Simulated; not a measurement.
# How Te absorbs and reflects light

Wanted: where Te starts to absorb, how strongly, and its refractive index. The cell comes from an older database entry, whose edges can differ from later determinations, mostly by under a per cent.

Main program and level: unnamed code; DFT, PBE, plane-wave PAW, default files, scalar-relativistic, independent-particle optical response without local fields.

The database entry behind the starting cell differs from later determinations by our own check (inner coordinate of an old entry), so it need not match the best structure at ambient conditions.

## (1) The structure

It takes space group P3_121 (No. 152, trigonal). The conventional cell has a = 4.454 Å, b = 4.454 Å, c = 5.924 Å, α = 90.00°, β = 90.00°, γ = 120.00°. Nearest to Te lie 2 Te at 2.86 Å.

## (2) Ground state and bands

First the ground state: is it a metal or has it a gap?

This step: DFT, PBE, plane-wave PAW, default files, scalar-relativistic, ground state.

input.yaml

```yaml
crystal:
  lattice:
    - [4.454, 0.0, 0.0]
    - [-2.227, 3.8572771485, 0.0]
    - [0.0, 0.0, 5.924]
  atoms:
    - { symbol: Te, position: [0.731, 0.731, 0.0] }
    - { symbol: Te, position: [0.0, 0.269, 0.6666666667] }
    - { symbol: Te, position: [0.269, 0.0, 0.3333333333] }
kpoints:
  mp_grid: { grid: [6, 6, 4] }
  band_path:
    path:
      - [[0.0, 0.0, 0.0], [0.5, 0.0, 0.0], [0.33333333, 0.33333333, 0.0], [0.0, 0.0, 0.0], [0.0, 0.0, 0.5], [0.5, 0.0, 0.5], [0.33333333, 0.33333333, 0.5], [0.0, 0.0, 0.5]]
      - [[0.5, 0.0, 0.5], [0.5, 0.0, 0.0]]
      - [[0.33333333, 0.33333333, 0.0], [0.33333333, 0.33333333, 0.5]]
    npoints: 6
scf:
  occupations: { method: fermi_dirac, width: 0.05 }
  n_extra_bands: 7
hamiltonian:
  xc: pbe
  pseudopotentials: { kind: paw }
output:
  forces: true
  stress: true
  populations: true
  write_bands: true
  write_density: true
  write_potential: true
  elf: true
  volumetric_format: npy
```

Started as:

```
$ dft run input.yaml --threads 4 --pin off --max-ram 8192MiB --backend cpu --events-out ev --progress --plain --runs-dir out
```

Numbers of over 12 decimals in the logs are rounded to 6 here.

The log of the run:

```text
scf.n_extra_bands = 7 over 24 filled bands (N_el = 48.0): the run solves 31 bands
Engine: dft, x86_64-unknown-linux-gnu
Pseudopotentials: kind: paw
Pseudopotential: Te, paw, valence charge 16, recommended cutoff 420 eV (normal), Te.paw
Functional definition: PBE
  parameter kappa = 0.804
  parameter beta = 0.066725
  exchange = pbe_x(kappa = kappa, mu = beta*pi^2/3)
  correlation = pbe_c(beta = beta)
Crystal: 3 atoms, lattice volume = 101.776 Å³
Basis set: ecut = 420 eV, 1993 PW (Γ), exchange–correlation on 60×60×80 points (8 copies of the dense FFT grid, shifted against one another)
Bands: 31, of which v1, the nominal top of the filled ones, is band 24 counted from 1 (23 counted from 0)
Symmetry: 6 space group operations
Space group: P3121 (ITA 152), of the structure as read, at distance tolerance 4.7e-5 Å
k-points: 24 of 144 (time reversal used)
Non-local potential: Te, projectors of the file, l = 0: 2, l = 1: 2, l = 2: 2, l = 3: 2
PAW form: soft (Blöchl's): semilocal exchange-correlation on the pseudo side does not see the compensation charge
PAW one-centre angular grid: Te, 590 points (default); XC on 64 Gauss nodes
Initial density: superposition of atomic densities (neutral atoms: chi_scale 0, normalization atom), corrected by the library's trained network
Initial wavefunctions: pseudopotential atomic-orbital guess
Functional: x = pbe(κ = 0.804, μ = 0.219515), c = pbe(β = 0.066725)
SCF iter   1: F=—  HF=-20939.856316 eV  |F-HF|=—  |Δ(HF+E_count)|=         —  Δρ=1.28e-3  dr2=1.16e-3  ethr=1.77e-3  ⟨swp⟩=8.4  Hψ=3660  notcnv=0  defer=2
preconditioner: auto → Resta (q_TF=auto, 2.407 Å⁻¹)  ε∞=3.5  [insulator: Δε(μ)=0.193 eV  Ē_g=9.852 eV  σ=0.050 eV  W_gap=0.73  n_scr=22 (ndim 8)  ℏωp=15.6 eV  f_vac=0.027  D(μ)=0.17/eV (n_scr^D=0)  ε∞_Penn≈3.5]
SCF iter   2: F=—  HF=-20939.855191 eV  |F-HF|=—  |Δ(HF+E_count)|=   1.13e-3  Δρ=7.13e-4  dr2=3.36e-4  ethr=2.42e-6  ⟨swp⟩=2.9  Hψ=1558  notcnv=0  defer=5
SCF iter   3: F=—  HF=-20939.855462 eV  |F-HF|=—  |Δ(HF+E_count)|=   2.71e-4  Δρ=3.97e-4  dr2=1.09e-4  ethr=6.99e-7  ⟨swp⟩=3.0  Hψ=1330  notcnv=0  defer=5
SCF iter   4: F=—  HF=-20939.855633 eV  |F-HF|=—  |Δ(HF+E_count)|=   1.71e-4  Δρ=5.88e-5  dr2=3.27e-6  ethr=2.27e-7  ⟨swp⟩=2.0  Hψ=936  notcnv=0  defer=5
SCF iter   5: F=—  HF=-20939.855648 eV  |F-HF|=—  |Δ(HF+E_count)|=   1.48e-5  Δρ=2.73e-5  dr2=7.78e-7  ethr=6.80e-9  ⟨swp⟩=3.0  Hψ=1327  notcnv=0  defer=5
SCF iter   6: F=-20939.855648 eV  HF=-20939.855648 eV  |F-HF|=1.10e-8  |Δ(HF+E_count)|=   7.24e-8  Δρ=5.28e-6  dr2=3.73e-8  ethr=2.08e-10  ⟨swp⟩=12.0  Hψ=5696  notcnv=0
SCF 1 converged in 6 iterations: F = -20939.855648 eV  dr2 = 3.73e-8
  greatest PAW one-centre occupation: 0.998 electrons in one spin orbital (limit 2), on the Te atom at site 2 (counted from 0), in its partial waves of l = 2
NSCF: frozen V_eff on 57 k-points
SCF converged after 6 iterations
Free energy (F): -20939.855648 eV
Harris-Foulkes:  -20939.855648 eV  (|F-HF|=1.10e-8)
Internal energy: -20939.854106 eV  (E = F + TS)
E sigma→0 (E₀):  -20939.854877 eV
Entropy (-TS):   -0.001541 eV (-0.514 meV/atom)
Fermi energy:    8.886003 eV
--- Per-component energies (eV) ---
  E_band       = -797.864445
  E_kinetic    = 540.234941
  E_local      = -3823.416201  (includes V_loc(G=0)·N_el)
  E_nonlocal   = -931.280652
  E_hartree    = 2433.094243
  E_xc         = -372.287840
  E_vxc        = -311.468293  (∫ρ·V_xc dr)
  E_paw        = -13985.903920  (= ΣΔE_a)
  E_vpaw       = -1138.122714  (= ΣTr[D̂ρ^β])
  E_aug_tail   = -0.000552  (compensation charges beyond the density's cutoff)
  E_ewald      = -4800.294125
  E_smearing   = -0.001541  (= −TS)
  E_closure    = 0.000000  (closes the sum)
  Σ components = -20939.855648   (vs F -20939.855648, Δ=0.00e0)
--- Forces (eV/Å), atoms counted from 1 ---
  atom   1  Te    -0.06963802    -0.12061659    -0.00000000
  atom   2  Te    -0.06963802     0.12061659     0.00000000
  atom   3  Te     0.13927604     0.00000000     0.00000000
  max |Σ_I F_I| component: 5.55e-17 eV/Å
--- Stress (GPa, compression-positive) ---
        1.329962       0.000000       0.000000
        0.000000       1.329962       0.000000
        0.000000       0.000000       1.734257
  P = ⅓ Tr σ = 1.4647 GPa (14.647 kbar)
--- Band table (eV; the first three rows and the last of 24) ---
  k-point 0: bands = [... 20 lower, 6.0202, 7.0984, 7.0984, 7.9213, 9.7878, 9.7878, 10.3756, 13.7747, ... 3 higher]
  k-point 1: bands = [... 20 lower, 6.2617, 7.2804, 7.3254, 7.9016, 9.4429, 9.4952, 9.8567, 13.1763, ... 3 higher]
  k-point 2: bands = [... 20 lower, 6.1070, 7.4487, 7.7480, 7.7480, 9.2452, 9.2577, 9.2577, 12.8141, ... 3 higher]
  k-point 23: bands = [... 20 lower, 3.7575, 7.8159, 8.7702, 8.7702, 8.9614, 10.0986, 10.0986, 14.7063, ... 3 higher]
--- Löwdin populations: 3 sites ---
  site symbol       q [e]
     0     Te     15.9536
     1     Te     15.9536
     2     Te     15.9536
  spilling = 0.002901 (of n_electrons = 48.000000)
```

Run time: 2.9 s. Hardware: 4 threads of Intel Xeon 6975P-C (Granite Rapids), shared host; peak memory 0.46 GiB.

In the SCF lines HF is the Harris–Foulkes energy and dr2 the Hartree energy of the density residual, in eV; the loop may stop once dr2 is under the threshold and the program's other checks hold. Hψ counts applications of the Hamiltonian.

Read-outs, printed or worked out from the files:

- free energy: -20939.8556 eV
- Fermi energy: 8.886 eV
- gap by band count: 0.1912 eV
- electrons: 48
- symmetry operations: 6
- pressure: 1.465 GPa
- volume: 101.8 Å³
- gap on the path: 0.1847 eV
- least direct gap on the path: 0.1912 eV

There is a gap, 0.18 eV on the path, so no carriers' term is needed. The cell is left with a pressure of 1.5 GPa and forces up to 0.14 eV/Å, as it stands unrelaxed at this level.

The electronic bands at the labelled points (eV, zero at the Fermi level; v1 is the highest filled band, c1 the lowest empty one):

```
    point     v4     v3     v2     v1    c1    c2    c3    c4
        Γ  -2.87  -1.79  -1.79  -0.96  0.90  0.90  1.49  4.89
  halfway  -3.50  -1.66  -1.09  -0.93  0.73  0.95  1.78  3.69
        M  -3.71  -3.63  -1.14  -0.92  0.73  0.79  2.83  3.61
  halfway  -3.55  -3.49  -2.04  -2.00  1.67  1.98  3.41  3.63
        K  -3.19  -3.19  -3.06  -2.82  2.76  2.76  3.05  4.76
  halfway  -3.13  -1.98  -1.48  -1.46  1.41  1.44  1.76  4.13
        Γ  -2.87  -1.79  -1.79  -0.96  0.90  0.90  1.49  4.89
  halfway  -2.62  -1.61  -1.56  -0.98  0.56  0.61  0.97  4.29
        A  -2.78  -1.44  -1.14  -1.14  0.36  0.37  0.37  3.93
  halfway  -3.23  -2.17  -2.02  -1.49  1.19  1.72  2.08  4.34
        L  -3.75  -2.57  -2.23  -0.31  0.63  1.85  2.45  4.45
  halfway  -4.49  -1.54  -1.43  -0.23  0.61  1.47  1.93  4.82
        H  -5.13  -1.07  -0.12  -0.12  0.07  1.21  1.21  5.82
  halfway  -3.82  -2.08  -1.80  -0.87  0.64  2.02  2.15  4.51
        A  -2.78  -1.44  -1.14  -1.14  0.36  0.37  0.37  3.93
jump to L  -3.75  -2.57  -2.23  -0.31  0.63  1.85  2.45  4.45
  halfway  -3.71  -2.19  -1.84  -1.56  1.09  1.79  2.52  3.59
        M  -3.71  -3.63  -1.14  -0.92  0.73  0.79  2.83  3.61
jump to K  -3.19  -3.19  -3.06  -2.82  2.76  2.76  3.05  4.76
  halfway  -4.32  -2.62  -1.65  -1.24  1.69  2.24  2.33  5.22
        H  -5.13  -1.07  -0.12  -0.12  0.07  1.21  1.21  5.82
```

Electrostatic potential energy in the ac plane at fractional y = 0.000, with atoms of Te within 0.2 Å of it. With pseudopotentials it is smooth inside the atoms' cores, unlike the true potential.

Values in eV, 18 rows by 14 columns, each cell a mean:
```
  5   8  11  12  12  13  13  12  11   9   5  -1  -4  -1
  7   9  11  12  13  13  13  12  11   9   7   3   2   4
  8  10  12  12  13  13  13  12  11  10   8   6   5   6
  8  10  11  12  13  13  13  12  11  10   7   5   4   5
  6   9  11  12  12  13  13  12  11   9   5   1  -1   1
  4   8  11  12  12  12  12  12  11   8   4  -3  -6  -3
  5   8  10  11  11  11  12  12  11   9   5  -1  -3  -1
  7   8   8   7   7   8  10  11  11  10   8   4   3   4
  8   6   1  -4  -4   0   6   9  11  11  10   8   8   8
  6  -3 -10  -4  -4  -9  -4   6  10  11  11  11  10   9
  2  -8   4  22  22   9  -9   0   9  11  12  12  11   9
 -2  -8  17  26  26  21  -7  -3   8  11  12  12  11   9
  0  -8  11  26  26  16  -8  -1   9  11  12  12  11   9
  4  -6  -6   7   7  -4  -7   4  10  11  12  11  11   9
  7   3  -5 -10 -10  -6   2   8  11  11  11  10   9   9
  7   8   7   5   5   7   9  11  11  10   9   6   5   6
  6   8   9  10  10  11  11  12  11   9   6   1  -1   1
  4   8  10  11  12  12  12  12  11   8   4  -3  -6  -3
```
Atoms in or near the plane, at fractional coordinates: Te at (0.27, 0.33).

Valence density in the ac plane at fractional y = 0.000, with atoms of Te within 0.2 Å of it. It is the smooth field of the valence electrons, not physical close to the nuclei.

Values in e/Å³, 18 rows by 14 columns, each cell a mean:
```
 0  0  0  0  0  0  0  0  0  0  0  0  0  0
 0  0  0  0  0  0  0  0  0  0  0  0  0  0
 0  0  0  0  0  0  0  0  0  0  0  0  0  0
 0  0  0  0  0  0  0  0  0  0  0  0  0  0
 0  0  0  0  0  0  0  0  0  0  0  0  0  0
 0  0  0  0  0  0  0  0  0  0  0  0  0  0
 0  0  0  0  0  0  0  0  0  0  0  0  0  0
 0  0  0  0  0  0  0  0  0  0  0  0  0  0
 0  0  0  0  0  0  0  0  0  0  0  0  0  0
 0  1  1  2  2  1  1  0  0  0  0  0  0  0
 0  1  3  8  8  4  1  0  0  0  0  0  0  0
 0  1  6 14 15  7  2  0  0  0  0  0  0  0
 0  1  5 11 11  6  1  0  0  0  0  0  0  0
 0  1  2  4  4  2  1  0  0  0  0  0  0  0
 0  0  1  1  1  1  0  0  0  0  0  0  0  0
 0  0  0  0  0  0  0  0  0  0  0  0  0  0
 0  0  0  0  0  0  0  0  0  0  0  0  0  0
 0  0  0  0  0  0  0  0  0  0  0  0  0  0
```
Atoms in or near the plane, at fractional coordinates: Te at (0.27, 0.33).

(Continued in part 2 of 2.)

[Logs are printed without paths, hosts, clocks, repeated set-up lines and the standing remarks that a program may print on its own settings, such as how far it seeks lower states.]

[Hosts, paths, dates, database ids (printed as entryN), source tags and the programs' standing remarks are cut or masked in the printed files.]
